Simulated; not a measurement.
# NbGa2 (built on the sites of a database entry of NbB2): phonons and vibrational spectra

Aim: the vibrations of NbGa2 (built on the sites of a database entry of NbB2), their spectra, and whether the structure is stable.

Main program and level: unnamed code; DFT PBE+D3(BJ), scalar-relativistic, plane waves, PAW.

The structure was built from a prototype and need not be the compound's stable phase.

## 1. Set-up

The structure is hexagonal, space group P6/mmm (No. 191). The conventional cell has a = 3.399 Å, b = 3.399 Å, c = 3.642 Å, α = 90.00°, β = 90.00°, γ = 120.00°. Nearest to Nb lie 12 Ga at 2.68 Å. Nearest to Ga lie 3 Ga at 1.96 Å and 6 Nb at 2.68 Å. Farther neighbours are not listed.

## 2. Rough relaxation

A rough relaxation comes first, because large forces or stress need no tight tolerances yet.

The input, input.yaml:

```yaml
crystal:
  lattice:
    - [3.39934, 0.0, 0.0]
    - [-1.69967, 2.94391, 0.0]
    - [0.0, 0.0, 3.64167]
  atoms:
    - { symbol: Nb, position: [0.0, 0.0, 0.0] }
    - { symbol: Ga, position: [0.3333333333, 0.6666666667, 0.5] }
    - { symbol: Ga, position: [0.6666666667, 0.3333333333, 0.5] }
kpoints:
  mp_grid: { grid: [6, 6, 6] }
hamiltonian:
  xc: pbe
  dispersion: d3bj
scf:
  occupations: { method: gaussian, width: 0.1 }
output:
  forces: true
  stress: true
  eigenvalues: true
relax:
  adjacent_minimum: "off"
  f_tol: 0.05
  max_steps: 80
  cell: { stress_tol: 0.5 }
```

Started as:

```console
dft run input.yaml --threads 8 --pin off --max-ram 14336MiB --backend cpu --events-out ev --progress --plain --runs-dir out
```

Numbers of over 12 decimals in the logs are rounded to 6 here.

The program printed:

```text
The last accepted step is kept in <dir> (removed where the run ends without a failure and the disk answers)
Engine: dft, aarch64-unknown-linux-gnu
Pseudopotentials: kind: paw
Pseudopotential: Nb, paw, valence charge 13, recommended cutoff 420 eV (normal), Nb.paw
Pseudopotential: Ga, paw, valence charge 13, recommended cutoff 420 eV (normal), Ga.paw
Functional definition: PBE
  parameter kappa = 0.804
[...]
F+E_penalty+E_count = -12120.15363603 eV   max|allowed force component| = 2.244e-17 eV/Å   (the final SCF, on the basis selected at the relaxed cell)
  cell:  # Å, volume = 47.0808 Å³
    - [4.452036, 0, 0.0]
    - [-2.226018, 3.855576, 0.0]
    - [0.0, 0.0, 2.742813]
  atoms:
    - { symbol: Nb, position: [0, 0, 0.0] }
    - { symbol: Ga, position: [0.333333, 0.666667, 0.5] }
    - { symbol: Ga, position: [0.666667, 0.333333, 0.5] }
[key lines of the parts left out:]
SCF converged after 6 iterations
Free energy (F): -12120.153636 eV
Fermi energy:    15.265777 eV
P = ⅓ Tr σ = 0.1536 GPa (1.536 kbar)
```

Elapsed: 12 s, on 8 threads of Arm Neoverse N1, shared host; peak memory 0.42 GiB; 70 s of CPU time.

Relaxation path:

| step | energy less that of the first step (eV) | largest force component (eV/Å) | pressure (GPa) | volume (Å³) |
| --- | --- | --- | --- | --- |
| 1 | 0.0000 | 0.0000 | 94.21 | 36.44 |
| 2 | -2.2611 | 0.0000 | 49.26 | 40.38 |
| 3 | -3.5313 | 0.0000 | 23.58 | 43.51 |
| 4 | -4.1793 | 0.0000 | 8.16 | 45.67 |
| 5 | -4.3431 | 0.0000 | 2.36 | 46.12 |
| 6 | -4.3447 | 0.0000 | -2.12 | 47.16 |
| 7 | -4.3487 | 0.0000 | 0.10 | 46.55 |
| 8* | -4.4415 | 0.0000 | 3.20 | 46.55 |
| 9 | -4.4579 | 0.0000 | 0.81 | 47.22 |
| 10 | -4.4642 | 0.0000 | -0.11 | 47.43 |
| 11 | -4.4676 | 0.0000 | -0.07 | 47.38 |
| 12 | -4.5034 | 0.0000 | 0.19 | 47.18 |
| 13 | -4.6877 | 0.0000 | 0.86 | 46.56 |
| 14 | -4.8140 | 0.0000 | 3.80 | 45.87 |
| 15 | -4.7742 | 0.0000 | 2.40 | 46.66 |
| 16 | -4.8351 | 0.0000 | -0.36 | 47.18 |
| 17 | -4.8357 | 0.0000 | -0.02 | 47.08 |
| 18* | -4.8401 | 0.0000 | 0.15 | 47.08 |

Relaxation steps marked * repeat the geometry before them on a plane-wave basis chosen anew for their cell, so energy and pressure can jump there. Relaxation step 15 was tried and not accepted.

Forces are held to the 24 operations that the run works with; a distortion that breaks them can't arise in this run.

| cell as run | before | after | change |
| --- | --- | --- | --- |
| a (Å) | 3.399 | 4.452 | +31.0 % |
| b (Å) | 3.399 | 4.452 | +31.0 % |
| c (Å) | 3.642 | 2.743 | -24.7 % |
| volume (Å³/atom) | 12.15 | 15.69 | +29.2 % |

Final coordinates:

```cif
data_structure
_symmetry_space_group_name_H-M 'P 1'
_symmetry_Int_Tables_number 1
_cell_length_a 4.4520
_cell_length_b 4.4520
_cell_length_c 2.7428
_cell_angle_alpha 90.000
_cell_angle_beta 90.000
_cell_angle_gamma 120.000
_cell_volume 47.08
loop_
_atom_site_label
_atom_site_type_symbol
_atom_site_fract_x
_atom_site_fract_y
_atom_site_fract_z
_atom_site_occupancy
Nb1 Nb 0.00000 0.00000 0.00000 1
Ga2 Ga 0.33333 0.66667 0.50000 1
Ga3 Ga 0.66667 0.33333 0.50000 1
```

Numbers from this step:

```yaml
pressure: 0.1536 GPa
volume_per_atom: 15.69 Å³
gap_on_the_k_mesh: 0 eV
```

In this step the volume went from 12.15 to 15.69 Å³/atom.

## 3. Relaxation

The cell and atoms are relaxed, since residual forces and stress would shift the frequencies.

The input, input.yaml:

```yaml
crystal:
  lattice:
    - [4.4520361702, 0.0, 0.0]
    - [-2.2260180851, 3.855576422, 0.0]
    - [0.0, 0.0, 2.7428126569]
  atoms:
    - { symbol: Nb, position: [0.0, 0.0, 0.0] }
    - { symbol: Ga, position: [0.3333333333, 0.6666666667, 0.5] }
    - { symbol: Ga, position: [0.6666666667, 0.3333333333, 0.5] }
kpoints:
  mp_grid: { grid: [12, 12, 16] }
hamiltonian:
  xc: pbe
  dispersion: d3bj
scf:
  occupations: { method: gaussian, width: 0.1 }
output:
  forces: true
  stress: true
  eigenvalues: true
  write_density: true
  write_potential: true
  elf: true
  volumetric_format: npy
relax:
  adjacent_minimum: "off"
  f_tol: 0.005
  max_steps: 80
  cell: { stress_tol: 0.05 }
```

The program printed:

```text
[...]
Crystal: 3 atoms, lattice volume = 47.081 Å³
Basis set: ecut = 420 eV, 939 PW (Γ), exchange–correlation on 60×60×40 points (8 copies of the dense FFT grid, shifted against one another)
Bands: 24, of which v1, the nominal top of the filled ones, is band 20 counted from 1 (19 counted from 0)
Symmetry: 24 space group operations
[...]
k-points: 171 of 2304
[...]
SCF iter   1: F=—  HF=-12120.169653 eV  |F-HF|=—  |Δ(HF+E_count)|=         —  Δρ=7.97e-3  dr2=3.88e-2  ethr=1.77e-3  ⟨swp⟩=5.4  Hψ=18358  notcnv=0
[...]
SCF iter   6: F=-12120.158146 eV  HF=-12120.158146 eV  |F-HF|=5.46e-9  |Δ(HF+E_count)|=   9.76e-7  Δρ=1.39e-5  dr2=6.33e-8  ethr=2.56e-10  ⟨swp⟩=7.0  Hψ=26714  notcnv=0
SCF 1 converged in 6 iterations: F = -12120.158146 eV  dr2 = 6.33e-8
[...]
relax step   1: F+E_penalty+E_count = -12120.15814619 eV  Δ(F+E_penalty+E_count) = +0.000e0 eV  max|allowed force component| = 2.159e-17 eV/Å  Δτ_max = 0.0000 Å  P = +0.041 GPa  Ω = 47.081 Å³  (6 SCF iters, dr2 threshold 1.00e-7 eV, accepted)
Crystal: 3 atoms, lattice volume = 47.161 Å³
[...]
SCF iter   6: F=-12120.159959 eV  HF=-12120.159959 eV  |F-HF|=2.91e-11  |Δ(HF+E_count)|=  7.04e-10  Δρ=6.52e-7  dr2=5.94e-11  ethr=1.05e-11  ⟨swp⟩=4.7  Hψ=22551  notcnv=0
SCF 2 converged in 6 iterations: F = -12120.159959 eV  dr2 = 5.94e-11
relax step   2: F+E_penalty+E_count = -12120.15995877 eV  Δ(F+E_penalty+E_count) = -1.813e-3 eV  max|allowed force component| = 2.274e-17 eV/Å  Δτ_max = 0.0000 Å  P = -0.371 GPa  Ω = 47.161 Å³  energy of the carried Pulay correction = -3.527e-5 eV  (6 SCF iters, dr2 threshold 3.00e-7 eV, accepted)
Crystal: 3 atoms, lattice volume = 46.983 Å³
[...]
SCF iter   6: F=-12120.160138 eV  HF=-12120.160138 eV  |F-HF|=3.64e-12  |Δ(HF+E_count)|=  4.69e-10  Δρ=1.78e-7  dr2=6.40e-12  ethr=2.04e-12  ⟨swp⟩=4.0  Hψ=20821  notcnv=0
SCF 3 converged in 6 iterations: F = -12120.160138 eV  dr2 = 6.40e-12
relax step   3: F+E_penalty+E_count = -12120.16013775 eV  Δ(F+E_penalty+E_count) = -1.790e-4 eV  max|allowed force component| = 5.204e-17 eV/Å  Δτ_max = 0.0000 Å  P = +0.157 GPa  Ω = 46.983 Å³  energy of the carried Pulay correction = +2.869e-5 eV  (6 SCF iters, dr2 threshold 3.00e-7 eV, accepted)
[...]
relax step   4: F+E_penalty+E_count = -12120.16014663 eV  Δ(F+E_penalty+E_count) = -8.881e-6 eV  max|allowed force component| = 3.971e-17 eV/Å  Δτ_max = 0.0000 Å  P = -0.001 GPa  Ω = 47.037 Å³  energy of the carried Pulay correction = +9.355e-6 eV  (6 SCF iters, accepted)
[...]
SCF iter   8: F=-12120.160135 eV  HF=-12120.160135 eV  |F-HF|=0.00e0  |Δ(HF+E_count)|=  1.82e-12  Δρ=2.76e-10  dr2=1.42e-17  ethr=1.00e-12  ⟨swp⟩=2.0  Hψ=10781  notcnv=0
SCF 5 converged in 8 iterations: F = -12120.160135 eV  dr2 = 1.42e-17
relax step   5: F+E_penalty+E_count = -12120.16013491 eV  Δ(F+E_penalty+E_count) = +1.172e-5 eV  max|allowed force component| = 4.125e-17 eV/Å  Δτ_max = 0.0000 Å  P = -0.000 GPa  Ω = 47.037 Å³  stress off target by 1.06e-3 GPa  SCF on the basis re-selected at this cell (its energy is not comparable with the rows above)  (8 SCF iters)
basis re-selected at this cell: Δ(F+E_penalty+E_count) = +1.172e-5 eV, ΔP = +0.001 GPa vs the last step (what re-selecting the basis moved, of the pressure what is left beyond the Pulay correction that the steps carried, after the strain that the cell walked since its last selection, with what the two solves' SCF thresholds leave and, on support functions, any second-order correction that the steps lacked; it is no m [...]
SCF converged after 8 iterations
Free energy (F): -12120.160135 eV
[...]
Internal energy: -12120.153971 eV  (E = F + TS)
E sigma→0 (E₀):  -12120.157053 eV
Entropy (-TS):   -0.006164 eV (-2.055 meV/atom)
Fermi energy:    15.349971 eV
[...]
--- Stress (GPa, compression-positive) ---
       -0.000046       0.000000      -0.000000
        0.000000      -0.000046      -0.000000
       -0.000000      -0.000000      -0.001058
  P = ⅓ Tr σ = -0.0004 GPa (-0.004 kbar)
--- Band table (eV; the first three rows and the last of 171) ---
  k-point 0: bands = [... 16 lower, 11.3974, 12.9155, 13.0149, 17.0592, 17.0592, 18.2209, 18.2209, 20.6446]
  k-point 1: bands = [... 16 lower, 11.4762, 13.0708, 13.0818, 16.5998, 16.5998, 18.6740, 18.6740, 20.5940]
  k-point 2: bands = [... 16 lower, 11.7103, 13.2838, 13.4945, 15.8358, 15.8358, 19.4368, 19.4368, 20.1994]
  k-point 170: bands = [... 16 lower, 12.3566, 12.3566, 13.9111, 16.1647, 16.9192, 16.9192, 17.4653, 17.4653]
--- Relaxed structure (4 steps of the walk, 4 accepted, 1 SCFs on fresh bases) ---
[...]
cell:  # Å, volume = 47.0374 Å³
    - [4.435137, 0.0, 0.0]
    - [-2.217568, 3.840941, 0.0]
    - [0.0, 0.0, 2.761203]
  atoms:
    - { symbol: Nb, position: [0, 0, 0.0] }
    - { symbol: Ga, position: [0.333333, 0.666667, 0.5] }
    - { symbol: Ga, position: [0.666667, 0.333333, 0.5] }
```

Wall time 14 s (8 threads); peak memory 0.55 GiB; 1.7 min of CPU time.

Step by step:

| step | energy less that of the first step (eV) | largest force component (eV/Å) | pressure (GPa) | volume (Å³) |
| --- | --- | --- | --- | --- |
| 1 | 0.0000 | 0.0000 | 0.04 | 47.08 |
| 2 | -0.0018 | 0.0000 | -0.37 | 47.16 |
| 3 | -0.0020 | 0.0000 | 0.16 | 46.98 |
| 4 | -0.0020 | 0.0000 | 0.00 | 47.04 |
| 5* | -0.0020 | 0.0000 | 0.00 | 47.04 |

Relaxation steps marked * repeat the geometry before them on a plane-wave basis chosen anew for their cell, so energy and pressure can jump there.

Forces are held to the 24 operations that the run works with; a distortion that breaks them can't arise in this run.

```
conventional cell, symmetrised  before  after  change
                         a (Å)   4.452  4.435  -0.4 %
                         b (Å)   4.452  4.435  -0.4 %
                         c (Å)   2.743  2.761  +0.7 %
              volume (Å³/atom)   15.69  15.68  -0.1 %
```

The relaxed structure:

```cif
data_structure
_symmetry_space_group_name_H-M 'P 1'
_symmetry_Int_Tables_number 1
_cell_length_a 4.4351
_cell_length_b 4.4351
_cell_length_c 2.7612
_cell_angle_alpha 90.000
_cell_angle_beta 90.000
_cell_angle_gamma 120.000
_cell_volume 47.04
loop_
_atom_site_label
_atom_site_type_symbol
_atom_site_fract_x
_atom_site_fract_y
_atom_site_fract_z
_atom_site_occupancy
Nb1 Nb 0.00000 0.00000 0.00000 1
Ga2 Ga 0.33333 0.66667 0.50000 1
Ga3 Ga 0.66667 0.33333 0.50000 1
```

Numbers from this step:

```yaml
pressure: -3.83e-4 GPa
volume_per_atom: 15.68 Å³
```

Electrostatic potential energy in the ab plane at fractional z = 0.500, with atoms of Ga within 0.2 Å of it. With pseudopotentials it is smooth inside the atoms' cores, unlike the true potential.

Ten even steps from '_' (-8 eV) to '@' (16 eV), each cell a mean:
```
%%@@@@@@@@##**##%%@@@@@@%%%%
@@@@@@%%**--::--##@@@@@@@@%%
@@@@%%==..____..++@@@@@@@@@@
@@@@++________..**@@@@@@@@@@
@@##::________::%%@@@@@@@@@@
%%++________..**%%%%**++##%%
%%++..____::**##**::....--##
%%##==--==##%%**..______::**
@@@@%%%%@@@@##::________--##
@@@@@@@@@@@@==________..**@@
@@@@@@@@@@%%--________==%%@@
@@@@@@@@@@%%==..__::++%%@@@@
%%%%@@@@@@@@##++++##@@@@@@@@
%%%%@@@@@@@@%%%%%%@@@@@@@@%%
```
Columns run along a (4.4 Å; values clipped at the 3rd and 97th percentile), rows up along b (4.4 Å). Atoms in or near the plane, at fractional coordinates: Ga at (0.33, 0.67), Ga at (0.67, 0.33).

ELF in the ab plane at fractional z = 0.500, with atoms of Ga within 0.2 Å of it. It is the smooth field of the valence electrons, not physical close to the nuclei.

Ten even steps from '_' (0.04) to '@' (0.52), each cell a mean:
```
****##@@@@##****##@@@@##****
**##@@%%**======**@@@@##****
%%@@%%++--....--++@@@@######
@@%%++::______--**@@@@@@@@@@
@@**==__::::..==##@@@@@@@@@@
##++--____..--++####**++**##
##++==::::==++**++==----==**
##**++++++**##++--..__..==**
@@%%##%%%%@@**==..::__..==##
@@@@@@@@@@%%++::__::__--**@@
%%%%%%%%@@%%++::____::++%%@@
******%%@@##++==--==++%%@@##
******%%@@%%**++++**%%@@##**
******%%@@@@######@@@@%%****
```
Columns run along a (4.4 Å), rows up along b (4.4 Å). Atoms in or near the plane, at fractional coordinates: Ga at (0.33, 0.67), Ga at (0.67, 0.33).

Valence density in the ab plane at fractional z = 0.500, with atoms of Ga within 0.2 Å of it. It is the smooth field of the valence electrons, not physical close to the nuclei.

Ten steps, logarithmic in the rise over the least value, from '0' (0 e/Å³) to '9' (34 e/Å³), each cell a mean:
```
00000000000000
00001121000000
00013542000000
00148963000000
00279962000000
01378630000000
01244200023210
00111000366420
00000002699510
00000014898310
00000014774100
00000012321000
00000001100000
00000000000000
```
Columns run along a (4.4 Å), rows up along b (4.4 Å). Atoms in or near the plane, at fractional coordinates: Ga at (0.33, 0.67), Ga at (0.67, 0.33).

In this step the volume went from 15.69 to 15.68 Å³/atom.

## 4. Relaxing to small forces for the phonons

Phonons need a cell at rest on their own settings, so the relaxation is repeated with tight tolerances on forces and stress on the k mesh and occupations of the first response run.

The input, input.yaml:

```yaml
crystal:
  lattice:
    - [4.4351369515, 0.0, 0.0]
    - [-2.2175684758, 3.8409412693, 0.0]
    - [0.0, 0.0, 2.7612027757]
  atoms:
    - { symbol: Nb, position: [0.0, 0.0, 0.0] }
    - { symbol: Ga, position: [0.3333333333, 0.6666666667, 0.5] }
    - { symbol: Ga, position: [0.6666666667, 0.3333333333, 0.5] }
kpoints:
  mp_grid: { grid: [12, 12, 16] }
hamiltonian:
  xc: pbe
  dispersion: d3bj
scf:
  occupations: { method: methfessel_paxton, width: 0.2 }
output:
  forces: true
  stress: true
  eigenvalues: true
relax:
  adjacent_minimum: "off"
  f_tol: 0.001
  max_steps: 60
  cell: { stress_tol: 0.01 }
```

The program printed:

```text
[...]
Crystal: 3 atoms, lattice volume = 47.037 Å³
Basis set: ecut = 420 eV, 939 PW (Γ), exchange–correlation on 60×60×40 points (8 copies of the dense FFT grid, shifted against one another)
Bands: 24, of which v1, the nominal top of the filled ones, is band 20 counted from 1 (19 counted from 0)
Symmetry: 24 space group operations
[...]
k-points: 171 of 2304
[...]
--- Relaxed structure (3 steps of the walk, 3 accepted, 1 SCFs on fresh bases) ---
[...]
cell:  # Å, volume = 47.0279 Å³
    - [4.434810, 2.8865383119676507e-11, 0]
    - [-2.217405, 3.840658, 0]
    - [0, 0, 2.761052]
  atoms:
    - { symbol: Nb, position: [0, 0, 0] }
    - { symbol: Ga, position: [0.333333, 0.666667, 0.500000] }
    - { symbol: Ga, position: [0.666667, 0.333333, 0.500000] }
[key lines of the parts left out:]
SCF converged after 5 iterations
Free energy (F): -12120.155972 eV
Fermi energy:    15.350584 eV
P = ⅓ Tr σ = -0.0002 GPa (-0.002 kbar)
```

Wall time 9.8 s (8 threads); peak memory 0.56 GiB; 72 s of CPU time.

Little changed from the start: no atom moved by 0.005 Å and no cell edge by 0.1 %.

Numbers from this step:

| Quantity | Value |
| --- | --- |
| pressure | -2.21e-4 GPa |

The forces vanish by symmetry and the pressure is 0.000 GPa, within the tolerances set. The cell now holds 15.68 Å³/atom.

(Continued in part 2 of 3.)

[Logs are printed without paths, hosts, clocks, repeated set-up lines and the standing remarks that a program may print on its own settings, such as how far it seeks lower states.]

[Hosts, paths, dates, database ids (printed as entryN), source tags and the programs' standing remarks are cut or masked in the printed files.]
